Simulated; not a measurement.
## V(110) / 6.0 Å vacuum / V(110): current against voltage

Aim: the current through V(110) / 6.0 Å vacuum / V(110) against voltage, with the density solved under bias.

Main program and level: unnamed code; plane-wave DFT, PBE, PAW files; density and current solved under bias between two reservoirs (Landauer), atoms on ideal sites; PAW set soft_1.

## 1. Starting point

The cell holds 24 atoms: 24 V. Cell: a = 2.621 Å, b = 2.621 Å, c = 67.074 Å, α = 90.0°, β = 90.0°, γ = 109.5°. It derives from V. Regions: left lead, 12 atoms (12 V); right lead, 12 atoms (12 V). Vacuum lies along c.

## 2. Under bias

The density is solved on a 8×8 mesh with one point along the slab's normal, since vacuum closes the cell; the transmission takes a finer 22×22 mesh, because tunnelling weighs small parts of the zone. The current is taken at 300 K, and the energy step of 0.036 eV resolves that Fermi function; the density is filled with the wider smearing of 0.1 eV, which the coarser mesh needs. The outer part of each lead acts as a reservoir.

The input, input.yaml:

```yaml
crystal:
  lattice:
    - [1.513, -2.1397051199, 0.0]
    - [1.513, 2.1397051199, 0.0]
    - [0.0, 0.0, 67.0735126372]
  atoms:
    - { symbol: V, position: [0.0, 0.0, 0.1043631044] }
    - { symbol: V, position: [0.5, 0.5, 0.1362639999] }
    - { symbol: V, position: [0.0, 0.0, 0.1681648954] }
    - { symbol: V, position: [0.5, 0.5, 0.200065791] }
    - { symbol: V, position: [0.0, 0.0, 0.2319666865] }
    - { symbol: V, position: [0.5, 0.5, 0.2638675821] }
    - { symbol: V, position: [0.0, 0.0, 0.2957684776] }
    - { symbol: V, position: [0.5, 0.5, 0.3276693731] }
    - { symbol: V, position: [0.0, 0.0, 0.3595702687] }
    - { symbol: V, position: [0.5, 0.5, 0.3914711642] }
    - { symbol: V, position: [0.0, 0.0, 0.4233720597] }
    - { symbol: V, position: [0.5, 0.5, 0.4552729553] }
    - { symbol: V, position: [0.5, 0.5, 0.5447270447] }
    - { symbol: V, position: [0.0, 0.0, 0.5766279403] }
    - { symbol: V, position: [0.5, 0.5, 0.6085288358] }
    - { symbol: V, position: [0.0, 0.0, 0.6404297313] }
    - { symbol: V, position: [0.5, 0.5, 0.6723306269] }
    - { symbol: V, position: [0.0, 0.0, 0.7042315224] }
    - { symbol: V, position: [0.5, 0.5, 0.7361324179] }
    - { symbol: V, position: [0.0, 0.0, 0.7680333135] }
    - { symbol: V, position: [0.5, 0.5, 0.799934209] }
    - { symbol: V, position: [0.0, 0.0, 0.8318351046] }
    - { symbol: V, position: [0.5, 0.5, 0.8637360001] }
    - { symbol: V, position: [0.0, 0.0, 0.8956368956] }
kpoints:
  mp_grid: { grid: [8, 8, 1] }
hamiltonian:
  xc: pbe
  pseudopotentials: { kind: paw, paw: { folder: soft_1 } }
scf:
  occupations: { method: fermi_dirac, width: 0.1 }
  max_iter: 80
output:
  current_voltage:
    leads: [[5, 7], [17, 19]]
    bias: [0.3, 0.6, 1.0, 1.5, 2.0]
    kmesh: [22, 22]
    de: 0.036
    electrode_ends: [11, 12]
  write_potential: true
  write_density: true
  volumetric_format: npy
  elf: true
```

The run is started by

```sh
> dft run input.yaml --threads 4 --pin off --max-ram 15360MiB --backend cpu --events-out ev --progress --plain --runs-dir out
```

Numbers of over 12 decimals in the logs are rounded to 6 here.

The program printed:

```text
Engine: dft, aarch64-unknown-linux-gnu
Pseudopotentials: kind: paw
Pseudopotential: V, paw, valence charge 13, recommended cutoff 420 eV (normal), soft_1/V.paw
Functional definition: PBE
  parameter kappa = 0.804
  parameter beta = 0.066725
  exchange = pbe_x(kappa = kappa, mu = beta*pi^2/3)
  correlation = pbe_c(beta = beta)
Crystal: 24 atoms, lattice volume = 434.284 Å³
Basis set: ecut = 420 eV, 8483 PW (Γ)
Bands: 188, of which v1, the nominal top of the filled ones, is band 156 counted from 1 (155 counted from 0)
Symmetry: 8 space group operations
Space group: Cmmm (ITA 65), of the structure as read, at distance tolerance 7.6e-5 Å
k-points: 21 of 64
Non-local potential: V, projectors of the file, l = 0: 3, l = 1: 2, l = 2: 3, l = 3: 1
PAW form: soft (Blöchl's): semilocal exchange-correlation on the pseudo side does not see the compensation charge
PAW one-centre angular grid: V, 590 points (default); XC on 64 Gauss nodes
Initial density: superposition of atomic densities (neutral atoms: chi_scale 0, normalization atom)
Initial wavefunctions: pseudopotential atomic-orbital guess
Functional: x = pbe(κ = 0.804, μ = 0.219515), c = pbe(β = 0.066725)
SCF iter   1: F=—  HF=-69910.933560 eV  |F-HF|=—  |Δ(HF+E_count)|=         —  Δρ=1.04e-1  dr2=1.16e3  ethr=3.10e-3  ⟨swp⟩=8.6  Hψ=16649  notcnv=0
preconditioner: auto → LDOS  [metal: Δε(μ)=0.033 eV  Ē_g=3.411 eV  σ=0.100 eV  W_gap=0.08  n_scr=90 (ndim 8)  ℏωp=19.5 eV  f_vac=0.194  D(μ)=26.28/eV (n_scr^D=316)  β→1.0]
SCF iter   2: F=—  HF=-69939.233535 eV  |F-HF|=—  |Δ(HF+E_count)|=    2.83e1  Δρ=1.41e-1  dr2=4.90e3  ethr=3.10e-3  ⟨swp⟩=18.6  Hψ=44033  notcnv=0  defer=11  recentre
SCF iter   3: F=—  HF=-69896.715496 eV  |F-HF|=—  |Δ(HF+E_count)|=    4.25e1  Δρ=4.99e-2  dr2=3.07e2  ethr=3.10e-3  ⟨swp⟩=16.4  Hψ=27335  notcnv=0  defer=24
SCF iter   4: F=—  HF=-69895.776818 eV  |F-HF|=—  |Δ(HF+E_count)|=   9.39e-1  Δρ=1.35e-2  dr2=1.67e1  ethr=3.10e-3  ⟨swp⟩=11.4  Hψ=12808  notcnv=0  defer=62
SCF iter   5: F=—  HF=-69894.970380 eV  |F-HF|=—  |Δ(HF+E_count)|=   8.06e-1  Δρ=6.21e-3  dr2=5.65e0  ethr=3.10e-3  ⟨swp⟩=3.3  Hψ=6164  notcnv=0  defer=7
SCF iter   6: F=—  HF=-69894.544354 eV  |F-HF|=—  |Δ(HF+E_count)|=   4.26e-1  Δρ=5.85e-3  dr2=4.83e0  ethr=1.81e-3  ⟨swp⟩=3.7  Hψ=6194  notcnv=0  defer=8
SCF iter   7: F=—  HF=-69894.594106 eV  |F-HF|=—  |Δ(HF+E_count)|=   4.98e-2  Δρ=6.44e-3  dr2=9.07e0  ethr=1.55e-3  ⟨swp⟩=3.3  Hψ=5335  notcnv=0  defer=3
SCF iter   8: F=—  HF=-69895.248325 eV  |F-HF|=—  |Δ(HF+E_count)|=   6.54e-1  Δρ=8.60e-3  dr2=3.39e1  ethr=1.55e-3  ⟨swp⟩=5.5  Hψ=7950  notcnv=0  defer=4  recentre
SCF iter   9: F=—  HF=-69894.490381 eV  |F-HF|=—  |Δ(HF+E_count)|=   7.58e-1  Δρ=2.25e-3  dr2=1.18e0  ethr=1.55e-3  ⟨swp⟩=3.5  Hψ=5864  notcnv=0  defer=2
SCF iter  10: F=—  HF=-69894.486263 eV  |F-HF|=—  |Δ(HF+E_count)|=   4.12e-3  Δρ=1.34e-3  dr2=2.48e-1  ethr=3.78e-4  ⟨swp⟩=2.5  Hψ=5069  notcnv=0  defer=4
SCF iter  11: F=—  HF=-69894.490577 eV  |F-HF|=—  |Δ(HF+E_count)|=   4.31e-3  Δρ=4.41e-4  dr2=9.97e-2  ethr=7.94e-5  ⟨swp⟩=2.0  Hψ=4762  notcnv=0
SCF iter  12: F=—  HF=-69894.476710 eV  |F-HF|=—  |Δ(HF+E_count)|=   1.39e-2  Δρ=2.40e-4  dr2=9.98e-3  ethr=3.20e-5  ⟨swp⟩=2.1  Hψ=4777  notcnv=0
SCF iter  13: F=—  HF=-69894.472898 eV  |F-HF|=—  |Δ(HF+E_count)|=   3.81e-3  Δρ=1.46e-4  dr2=9.56e-4  ethr=3.20e-6  ⟨swp⟩=2.3  Hψ=5232  notcnv=0
SCF iter  14: F=—  HF=-69894.472516 eV  |F-HF|=—  |Δ(HF+E_count)|=   3.82e-4  Δρ=1.08e-4  dr2=4.65e-4  ethr=3.06e-7  ⟨swp⟩=2.5  Hψ=5751  notcnv=0
SCF iter  15: F=—  HF=-69894.472502 eV  |F-HF|=—  |Δ(HF+E_count)|=   1.38e-5  Δρ=3.31e-5  dr2=8.55e-5  ethr=1.49e-7  ⟨swp⟩=2.1  Hψ=5020  notcnv=0  defer=1
SCF iter  16: F=—  HF=-69894.472716 eV  |F-HF|=—  |Δ(HF+E_count)|=   2.14e-4  Δρ=1.61e-5  dr2=1.71e-6  ethr=2.74e-8  ⟨swp⟩=2.5  Hψ=5483  notcnv=0
SCF iter  17: F=—  HF=-69894.472719 eV  |F-HF|=—  |Δ(HF+E_count)|=   2.36e-6  Δρ=5.26e-6  dr2=3.53e-7  ethr=5.48e-10  ⟨swp⟩=3.8  Hψ=7851  notcnv=0
SCF iter  18: F=—  HF=-69894.472719 eV  |F-HF|=—  |Δ(HF+E_count)|=   6.78e-8  Δρ=2.40e-6  dr2=1.08e-7  ethr=3.21e-11  ⟨swp⟩=23.9  Hψ=20005  notcnv=0
SCF iter  19: F=-69894.472719 eV  HF=-69894.472719 eV  |F-HF|=3.52e-8  |Δ(HF+E_count)|=   1.21e-8  Δρ=1.33e-6  dr2=4.46e-8  ethr=3.21e-11  ⟨swp⟩=2.3  Hψ=6764  notcnv=0
SCF 1 converged in 19 iterations: F = -69894.472719 eV  dr2 = 4.46e-8
  greatest PAW one-centre occupation: 1.000 electrons in one spin orbital (limit 2), on the V atom at site 22 (counted from 0), in its partial waves of l = 0
bias +0 V, iteration  1: dr2 1.64e-1 eV, mean Fermi level 11.3124 eV
bias +0 V, iteration  2: dr2 7.16e-4 eV, mean Fermi level 11.3138 eV
bias +0 V, iteration  3: dr2 5.81e-4 eV, mean Fermi level 11.3122 eV
bias +0 V, iteration  4: dr2 2.63e-5 eV, mean Fermi level 11.3131 eV
bias +0 V, iteration  5: dr2 1.34e-5 eV, mean Fermi level 11.3131 eV
bias +0 V, iteration  6: dr2 3.88e-6 eV, mean Fermi level 11.3132 eV
bias +0 V, iteration  7: dr2 1.76e-7 eV, mean Fermi level 11.3133 eV
bias +0 V, iteration  8: dr2 3.40e-8 eV, mean Fermi level 11.3133 eV
bias +0.3 V, iteration  1: dr2 9.84e2 eV, mean Fermi level 11.3247 eV
bias +0.3 V, iteration  2: dr2 1.33e2 eV, mean Fermi level 11.3151 eV
bias +0.3 V, iteration  3: dr2 1.37e0 eV, mean Fermi level 11.3147 eV
bias +0.3 V, iteration  4: dr2 8.63e-4 eV, mean Fermi level 11.3140 eV
bias +0.3 V, iteration  5: dr2 1.40e-4 eV, mean Fermi level 11.3141 eV
bias +0.3 V, iteration  6: dr2 1.06e-4 eV, mean Fermi level 11.3140 eV
bias +0.3 V, iteration  7: dr2 3.49e-5 eV, mean Fermi level 11.3139 eV
bias +0.3 V, iteration  8: dr2 4.31e-7 eV, mean Fermi level 11.3139 eV
bias +0.3 V, iteration  9: dr2 2.82e-7 eV, mean Fermi level 11.3139 eV
bias +0.3 V, iteration 10: dr2 9.64e-8 eV, mean Fermi level 11.3139 eV
bias +0.6 V, iteration  1: dr2 1.74e-1 eV, mean Fermi level 11.3156 eV
bias +0.6 V, iteration  2: dr2 1.26e-2 eV, mean Fermi level 11.3171 eV
bias +0.6 V, iteration  3: dr2 2.37e-3 eV, mean Fermi level 11.3173 eV
bias +0.6 V, iteration  4: dr2 2.01e-4 eV, mean Fermi level 11.3177 eV
bias +0.6 V, iteration  5: dr2 7.15e-5 eV, mean Fermi level 11.3178 eV
bias +0.6 V, iteration  6: dr2 1.36e-5 eV, mean Fermi level 11.3179 eV
bias +0.6 V, iteration  7: dr2 6.53e-7 eV, mean Fermi level 11.3179 eV
bias +0.6 V, iteration  8: dr2 5.59e-7 eV, mean Fermi level 11.3179 eV
bias +0.6 V, iteration  9: dr2 9.56e-8 eV, mean Fermi level 11.3179 eV
bias +1 V, iteration  1: dr2 2.44e-1 eV, mean Fermi level 11.3199 eV
bias +1 V, iteration  2: dr2 9.66e-2 eV, mean Fermi level 11.3207 eV
bias +1 V, iteration  3: dr2 5.24e-3 eV, mean Fermi level 11.3204 eV
bias +1 V, iteration  4: dr2 4.81e-3 eV, mean Fermi level 11.3203 eV
bias +1 V, iteration  5: dr2 5.50e-4 eV, mean Fermi level 11.3202 eV
bias +1 V, iteration  6: dr2 5.41e-5 eV, mean Fermi level 11.3201 eV
bias +1 V, iteration  7: dr2 1.33e-4 eV, mean Fermi level 11.3202 eV
bias +1 V, iteration  8: dr2 1.89e-5 eV, mean Fermi level 11.3201 eV
bias +1 V, iteration  9: dr2 1.50e-6 eV, mean Fermi level 11.3201 eV
bias +1 V, iteration 10: dr2 2.58e-8 eV, mean Fermi level 11.3201 eV
bias +1.5 V, iteration  1: dr2 1.30e0 eV, mean Fermi level 11.3228 eV
bias +1.5 V, iteration  2: dr2 3.83e-1 eV, mean Fermi level 11.3216 eV
bias +1.5 V, iteration  3: dr2 9.63e-2 eV, mean Fermi level 11.3197 eV
[...]
bias +2 V, iteration  3: dr2 1.94e-3 eV, mean Fermi level 11.3218 eV
bias +2 V, iteration  4: dr2 1.15e-3 eV, mean Fermi level 11.3217 eV
bias +2 V, iteration  5: dr2 4.03e-4 eV, mean Fermi level 11.3219 eV
bias +2 V, iteration  6: dr2 1.31e-4 eV, mean Fermi level 11.3220 eV
bias +2 V, iteration  7: dr2 4.53e-5 eV, mean Fermi level 11.3220 eV
bias +2 V, iteration  8: dr2 2.69e-5 eV, mean Fermi level 11.3221 eV
bias +2 V, iteration  9: dr2 1.44e-5 eV, mean Fermi level 11.3221 eV
bias +2 V, iteration 10: dr2 1.29e-7 eV, mean Fermi level 11.3221 eV
bias +2 V, iteration 11: dr2 2.93e-7 eV, mean Fermi level 11.3221 eV
bias +2 V, iteration 12: dr2 2.99e-7 eV, mean Fermi level 11.3221 eV
bias +2 V, iteration 13: dr2 1.11e-7 eV, mean Fermi level 11.3221 eV
bias +2 V, iteration 14: dr2 5.30e-9 eV, mean Fermi level 11.3221 eV
transmission: 467 of 4655 steps passed
transmission: 938 of 4655 steps passed
[...]
transmission: 4655 of 4655 steps passed
WARN: The output density's exchange-correlation potential varies sharply where the density is thin. Do not read a vacuum level from v_tot or v_xc, or from such a field of the output density. On a cell that repeats whose density bears no net charge and no dipole along the vacuum's axis use v_es (v_loc + v_h of the components); under efield.dipole_correction with no amplitude use v_es + v_field, which holds any externa [...]
SCF converged after 19 iterations
Free energy (F): -69894.472719 eV
Harris-Foulkes:  -69894.472719 eV  (|F-HF|=3.52e-8)
Internal energy: -69893.087255 eV  (E = F + TS)
E sigma→0 (E₀):  -69893.779987 eV
Entropy (-TS):   -1.385463 eV (-57.728 meV/atom)
Fermi energy:    11.309469 eV
--- Per-component energies (eV) ---
  E_band       = -5109.287081
  E_kinetic    = 7072.358072
  E_local      = -398372.228061  (includes V_loc(G=0)·N_el)
  E_nonlocal   = 1955.517322
  E_hartree    = 196398.447735
  E_xc         = -2751.492427
  E_vxc        = -3479.934584  (∫ρ·V_xc dr)
  E_paw        = -27004.389044  (= ΣΔE_a)
  E_vpaw       = -5081.797594  (= ΣTr[D̂ρ^β])
  E_aug_tail   = 0.024606  (compensation charges beyond the density's cutoff)
  E_ewald      = 152808.674542
  E_smearing   = -1.385463  (= −TS)
  E_closure    = -0.000000  (closes the sum)
  Σ components = -69894.472719   (vs F -69894.472719, Δ=0.00e0)
--- Band table (eV; the first three rows and the last of 21) ---
  k-point 0: bands = [... 152 lower, 11.5909, 11.5909, 11.6012, 11.6014, 11.6135, 11.6633, 11.6649, 11.6721, ... 28 higher]
  k-point 1: bands = [... 152 lower, 11.3508, 11.3536, 11.4070, 11.4419, 11.4420, 11.4751, 11.4907, 11.4925, ... 28 higher]
  k-point 2: bands = [... 152 lower, 10.9466, 10.9587, 10.9888, 10.9888, 11.0499, 11.0541, 11.1027, 11.1034, ... 28 higher]
  k-point 20: bands = [... 152 lower, 12.2554, 12.2576, 12.3125, 12.3127, 12.7432, 12.7463, 12.7643, 12.7663, ... 28 higher]
--- Current–voltage curve ---
  leads      : [5, 7] from 7.00 to 30.54 and [17, 19] from 36.54 to 60.07 Å, reservoirs outside 21.98 and 45.10
  electrodes : end at 30.54 and 36.54 Å
  density    : 426 bands, filled at a thermal energy of 1.000e-1 eV; current at 300 K
  bias (V)   current (A)   every other point   every other energy   edges, levels   drop (V)   electrons moved   misfit (meV)   iterations
        +0      0.0000e0            0.0000e0             0.0000e0        0.0000e0     +0.000            0.00e0           32.4   8
      +0.3     1.3938e-6           1.3006e-6            1.3936e-6       6.2286e-8     +0.288           2.26e-3           33.9   10
      +0.6     1.3273e-6           1.2990e-6            1.3157e-6       1.1319e-7     +0.585           4.32e-3           34.9   9
        +1     1.0044e-6           1.0380e-6            9.9933e-7       1.0454e-7     +0.986           8.99e-3           35.8   10
      +1.5     1.4497e-6           1.2761e-6            1.4487e-6       4.9264e-7     +1.487           1.83e-2           33.2   12
        +2     2.3612e-6           2.1324e-6            2.3672e-6       8.3067e-8     +1.983           2.47e-2           39.4   14
  At 0 V the conductance is 7.3349e-6 S, 1.1328e14 S/m².
```

Run time: 70 min. Hardware: 4 threads of Arm Neoverse V1, shared host; peak memory 7.6 GiB.

The column dr2 measures how far the density is from self-consistency, as an energy; F and HF (Harris–Foulkes) agree once it is small.

This run has no spin polarisation, although V can carry a moment.

This step gave:

```
free energy                 : -69894.4727 eV
energy at zero smearing     : -69893.7800 eV
Fermi energy                : 11.31 eV
conductance at 0 V          : 1.13e14 S/m²
conductance at 0 V per cell : 0.09467 G₀
current at 0.3 V            : 1.39e-6 A
voltage drop at 0.3 V       : 0.2881 V
current at 0.6 V            : 1.33e-6 A
voltage drop at 0.6 V       : 0.5847 V
current at 1 V              : 1.00e-6 A
voltage drop at 1 V         : 0.9865 V
current at 1.5 V            : 1.45e-6 A
voltage drop at 1.5 V       : 1.487 V
current at 2 V              : 2.36e-6 A
voltage drop at 2 V         : 1.983 V
cell area                   : 6.475 Å²
```

Cell area 6.475 Å². The current through one cell, I by bias:

| bias (V) | current through one cell, I (μA) |
| --- | --- |
| 0.000 | 0 |
| 0.300 | 1.39 |
| 0.600 | 1.33 |
| 1.000 | 1.00 |
| 1.500 | 1.45 |
| 2.000 | 2.36 |

Curves for up to five of the biases; the window between the two Fermi levels is ±V/2. Transmission per spin, zone mean against energy, zero at the mean Fermi level; read off at these points:

| energy (eV) | 0 V | 0.3 V | 0.6 V | 1.5 V | 2 V |
| --- | --- | --- | --- | --- | --- |
| -1.20 | - | - | - | - | 0.00519 |
| -1.00 | - | - | - | 0.00288 | 0.00212 |
| -0.80 | - | - | - | 7.2e-4 | 6.9e-4 |
| -0.60 | - | - | - | 0.00144 | 2.8e-4 |
| -0.54 | - | - | 0.0384 | 0.00200 | 2.1e-4 |
| -0.40 | - | 0.0673 | 0.0419 | 0.00343 | 0.00239 |
| -0.25 | 0.117 | 0.0735 | 0.0392 | 0.00209 | 6.3e-4 |
| -0.20 | 0.107 | 0.0638 | 0.0337 | 0.00172 | 5.8e-4 |
| -0.07 | 0.115 | 0.0673 | 0.0306 | 0.00744 | 0.00358 |
| 0.00 | 0.0944 | 0.0621 | 0.0375 | 0.00257 | 0.00274 |
| 0.20 | 0.0748 | 0.0434 | 0.0209 | 0.0154 | 0.0132 |
| 0.40 | - | 0.0295 | 0.0308 | 0.0246 | 0.0358 |
| 0.50 | - | - | 0.0251 | 0.0347 | 0.0410 |
| 0.60 | - | - | - | 0.0305 | 0.0427 |
| 0.80 | - | - | - | 0.0208 | 0.0353 |
| 1.00 | - | - | - | 0.0139 | 0.0302 |
| 1.20 | - | - | - | - | 0.0144 |

Open channels of the leads at 0 V, zone mean against energy, zero at the Fermi level:

| energy (eV) | channels left | channels right |
| --- | --- | --- |
| -0.288 | 1.77 | 1.77 |
| -0.252 | 1.99 | 1.99 |
| -0.216 | 1.95 | 1.95 |
| -0.180 | 1.98 | 1.98 |
| -0.144 | 1.91 | 1.91 |
| -0.108 | 1.85 | 1.85 |
| -0.072 | 1.77 | 1.77 |
| -0.036 | 1.69 | 1.69 |
| 0.000 | 1.69 | 1.69 |
| 0.036 | 1.64 | 1.64 |
| 0.072 | 1.58 | 1.58 |
| 0.108 | 1.44 | 1.44 |
| 0.144 | 1.39 | 1.39 |
| 0.180 | 1.37 | 1.37 |
| 0.216 | 1.27 | 1.27 |
| 0.252 | 1.20 | 1.20 |
| 0.288 | 1.17 | 1.17 |

The Hartree potential energy less that at 0 V, planar mean by z:

| z (Å) | 0.3 V (eV) | 0.6 V (eV) | 1 V (eV) | 1.5 V (eV) | 2 V (eV) |
| --- | --- | --- | --- | --- | --- |
| 2.5 | 0.0761 | 0.156 | 0.262 | 0.391 | 0.525 |
| 5.0 | 0.145 | 0.294 | 0.489 | 0.730 | 0.976 |
| 7.5 | 0.151 | 0.305 | 0.507 | 0.756 | 1.01 |
| 10.0 | 0.150 | 0.304 | 0.506 | 0.754 | 1.01 |
| 12.5 | 0.150 | 0.304 | 0.507 | 0.755 | 1.01 |
| 15.0 | 0.149 | 0.303 | 0.505 | 0.753 | 1.01 |
| 17.5 | 0.148 | 0.301 | 0.504 | 0.752 | 1.00 |
| 20.0 | 0.148 | 0.301 | 0.502 | 0.749 | 1.000 |
| 22.5 | 0.144 | 0.296 | 0.499 | 0.747 | 0.997 |
| 25.0 | 0.143 | 0.295 | 0.496 | 0.743 | 0.989 |
| 27.5 | 0.134 | 0.272 | 0.468 | 0.726 | 0.976 |
| 30.0 | 0.139 | 0.280 | 0.475 | 0.726 | 0.965 |
| 32.5 | 0.0576 | 0.0660 | 0.157 | 0.418 | 0.547 |
| 35.0 | -0.0920 | -0.216 | -0.399 | -0.666 | -0.898 |
| 37.5 | -0.130 | -0.269 | -0.461 | -0.725 | -0.971 |
| 40.0 | -0.138 | -0.282 | -0.483 | -0.737 | -0.986 |
| 42.5 | -0.144 | -0.289 | -0.488 | -0.741 | -0.988 |
| 45.0 | -0.147 | -0.292 | -0.489 | -0.740 | -0.985 |
| 47.5 | -0.147 | -0.292 | -0.491 | -0.741 | -0.986 |
| 50.0 | -0.146 | -0.292 | -0.491 | -0.742 | -0.989 |
| 52.5 | -0.148 | -0.294 | -0.493 | -0.744 | -0.991 |
| 55.0 | -0.149 | -0.295 | -0.493 | -0.744 | -0.991 |
| 57.5 | -0.149 | -0.295 | -0.493 | -0.744 | -0.991 |
| 60.0 | -0.149 | -0.295 | -0.493 | -0.744 | -0.991 |
| 62.5 | -0.135 | -0.269 | -0.447 | -0.673 | -0.894 |
| 65.0 | -0.0634 | -0.124 | -0.205 | -0.310 | -0.408 |

ELF in the ca plane at fractional y = 0.000, with atoms of V within 0.2 Å of it. It is the smooth field of the valence electrons, not physical close to the nuclei.

Ten even steps from '0' (0.00) to '9' (0.71), each cell a mean:
```
65552599952655652699833655653799820010000000
54453268623644553378524544552478511111000000
43455333235543465233236533464333223321000000
43467533357533467533467533466433345431100000
43466422246533466322246533465332234431000000
43454246424543463256425543563356311221000000
54553489843654552599733654652699720110000000
65652699952665652799943666753899930010000000
```
Columns run along c (16.0 Å, from fractional 0.73 to 0.97 of the cell), rows up along a (2.6 Å). Atoms in or near the plane, at fractional coordinates: V at (0.77, 0.00), V at (0.83, 0.00), V at (0.90, 0.00).

(Part 1 of 2 ends here.)

[Logs are printed without paths, hosts, clocks, repeated set-up lines and the standing remarks that a program may print on its own settings, such as how far it seeks lower states.]

[Hosts, paths, dates, database ids (printed as entryN), source tags and the programs' standing remarks are cut or masked in the printed files.]
